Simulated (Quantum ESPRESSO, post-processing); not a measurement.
# bismuthene, 1 layer, stepped through the share of short-range exact exchange, part 3 of 3

What law, if any, do the results for bismuthene, 1 layer follow against the share of short-range exact exchange?

Quantum ESPRESSO 7.5; plane-wave DFT, PBE, SG15 norm-conserving pseudopotentials.

So far. Step 2 (Variable-cell relaxation of the reference):  The last row is no step: it is a fresh SCF in the final cell with a new plane-wave basis, +0 meV from the row before.

## 7. Ground state, 0.4

Level of this step: plane-wave DFT, screened hybrid with 0.4 exact exchange, SG15 norm-conserving pseudopotentials (Quantum ESPRESSO 7.5). input_dft overrides the functional of the files.

m6.scf.in reads:

```
&control
  prefix = 'm6.scf'
  outdir = './out'
  pseudo_dir = './pseudo'
  calculation = 'scf'
  tprnfor = .true.
/
&system
  ibrav = 0
  nat = 2
  ntyp = 1
  ecutwfc = 60
  ecutrho = 240
  occupations = 'fixed'
  nbnd = 18
  input_dft = 'hse'
  exx_fraction = 0.4
  nqx1 = 3
  nqx2 = 3
  nqx3 = 1
  ecutfock = 60
/
&electrons
  conv_thr = 1e-08
  mixing_beta = 0.6
  electron_maxstep = 120
/
ATOMIC_SPECIES
  Bi  208.9804  Bi_ONCV_PBE-1.2.upf
CELL_PARAMETERS angstrom
  4.35151666600000 0.00000000000000 0.00000000000000
  -2.17575833300000 3.76852397700000 0.00000000000000
  0.00000000000000 0.00000000000000 16.74000000000000
ATOMIC_POSITIONS crystal
  Bi  0.666666666700 0.333333333300 0.448629085000
  Bi  0.333333333300 0.666666666700 0.551370915000
K_POINTS automatic
  9 9 1 0 0 0
```

Launch:

```console
> OMP_NUM_THREADS=1 mpirun -n 4 pw.x -nk 4 -in m6.scf.in > m6.scf.out
```

What it wrote:

```text
[banner, memory and clock lines left out]
Program PWSCF v.7.5 starts
[...]
Message from routine setup:
[...]
number of electrons       =        30.00
     number of Kohn-Sham states=           18
     kinetic-energy cutoff     =      60.0000  Ry
     charge density cutoff     =     240.0000  Ry
[...]
number of k points=    12
[...]
Dense  grid:   116369 G-vectors     FFT dimensions: (  45,  45, 160)
[...]
negative rho (up, down):  6.531E-04 0.000E+00
     Starting wfcs are random
[...]
negative rho (up, down):  2.335E-05 0.000E+00
[...]
estimated scf accuracy    <       0.01937501 Ry
[...]
negative rho (up, down):  5.633E-06 0.000E+00
[...]
estimated scf accuracy    <       0.00212374 Ry
[...]
negative rho (up, down):  8.640E-07 0.000E+00
[...]
estimated scf accuracy    <       0.00046826 Ry
[...]
estimated scf accuracy    <       0.00002056 Ry
[...]
estimated scf accuracy    <       0.00000121 Ry
[...]
estimated scf accuracy    <       0.00000004 Ry
[...]
highest occupied, lowest unoccupied level (ev):    -0.5072    0.0420
!    total energy              =    -271.80072653 Ry
     estimated scf accuracy    <          8.3E-10 Ry
     convergence has been achieved in   7 iterations
[...]
estimated scf accuracy    <       0.00550342 Ry
[...]
estimated scf accuracy    <       0.00044683 Ry
[...]
estimated scf accuracy    <       0.00007907 Ry
[...]
estimated scf accuracy    <       0.00000155 Ry
[...]
estimated scf accuracy    <       0.00000011 Ry
[...]
highest occupied, lowest unoccupied level (ev):    -1.4251    0.0827
!    total energy              =    -269.97887371 Ry
     estimated scf accuracy    <          9.1E-09 Ry
     convergence has been achieved in   6 iterations
[...]
estimated scf accuracy    <       0.00017855 Ry
[...]
estimated scf accuracy    <       0.00001852 Ry
[...]
estimated scf accuracy    <       0.00000298 Ry
[...]
estimated scf accuracy    <       0.00000003 Ry
[...]
highest occupied, lowest unoccupied level (ev):    -1.4614    0.1480
!    total energy              =    -269.98225977 Ry
     estimated scf accuracy    <          4.3E-09 Ry
     convergence has been achieved in   5 iterations
[...]
estimated scf accuracy    <       0.00000862 Ry
[...]
estimated scf accuracy    <       0.00000095 Ry
[...]
estimated scf accuracy    <       0.00000014 Ry
[...]
highest occupied, lowest unoccupied level (ev):    -1.4656    0.1609
!    total energy              =    -269.98239288 Ry
     estimated scf accuracy    <          1.6E-09 Ry
     convergence has been achieved in   4 iterations
[...]
estimated scf accuracy    <       0.00000044 Ry
[...]
estimated scf accuracy    <       0.00000004 Ry
[...]
highest occupied, lowest unoccupied level (ev):    -1.4659    0.1632
!    total energy              =    -269.98239965 Ry
     estimated scf accuracy    <          6.5E-09 Ry
     convergence has been achieved in   3 iterations
[...]
estimated scf accuracy    <       0.00000002 Ry
[...]
highest occupied, lowest unoccupied level (ev):    -1.4660    0.1634
!    total energy              =    -269.98240004 Ry
     estimated scf accuracy    <          1.8E-09 Ry
     convergence has been achieved in   2 iterations
[...]
highest occupied, lowest unoccupied level (ev):    -1.4661    0.1633
!    total energy              =    -269.98240007 Ry
     estimated scf accuracy    <          1.3E-09 Ry
     convergence has been achieved in   1 iterations
[...]
!!   total energy              =    -269.98240007 Ry
[...]
Total force =     0.061167     Total SCF correction =     0.000142
[...]
```

It took 2.8 min on 4 MPI ranks of Arm Neoverse V1, shared host; peak memory 4.7 GiB.

Read from the output:

- free energy: -3673.2977 eV
- valence top, on the run's zero: -1.466 eV
- conduction bottom, on the run's zero: 0.1633 eV
- gap by band count: 1.629 eV

## 8. The series side by side

The series in one table:

```
the share of short-range exact exchange (0.25 is HSE06, 0 is PBE)  gap on the mesh (eV)  vacuum level over the valence top (eV)
                                                                0                0.5492                                   4.207
                                                              0.1                 0.798                                   4.412
                                                             0.15                0.9279                                   4.519
                                                              0.2                 1.061                                   4.629
                                                             0.25                 1.198                                   4.741
                                                              0.3                 1.339                                   4.857
                                                              0.4                 1.629                                   5.097
```

## 9. The arithmetic

A line through all members has gap = 0.532 + 2.701 α eV and misses single members by up to 0.018 eV; a gap of 1.05 eV, 0.5 above the first member's, would need α = (1.05 − 0.532)/2.701 = 0.19.

## 10. Summary of results

| Item | Value |
| --- | --- |
| gap at a share of 0.25 (HSE06) | 1.20 eV |
| gap on the mesh, at 0 and at 0.4 | 0.55, 1.63 eV |
| vacuum level over the valence top, at 0 and at 0.4 | 4.21, 5.10 eV |

**Reading.** The series holds 7 members; gap at a share of 0.25 (HSE06): 1.20 eV. From 0 to 0.4 the gap on the mesh rises from 0.55 to 1.63 eV. From 0 to 0.4 the vacuum level over the valence top rises from 4.21 to 5.10 eV. The valence top sinks by 2.23 eV and the gap opens by 2.70 eV per unit share, so the valence top carries 82 % of the opening. Gaps are those of the mesh; no spin-orbit coupling; the q mesh was not tested; the geometry stays that of PBE.

[Logs are printed without paths, hosts, clocks, repeated set-up lines and the standing remarks that a program may print on its own settings, such as how far it seeks lower states.]

[Hosts, paths, dates, database ids (printed as entryN), source tags and the programs' standing remarks are cut or masked in the printed files.]

[Maps of the electrostatic potential energy from the unnamed code leave out the sawtooth potential of an applied field or a dipole correction, so their vacuum need not be flat; planar profiles and work functions include it.]
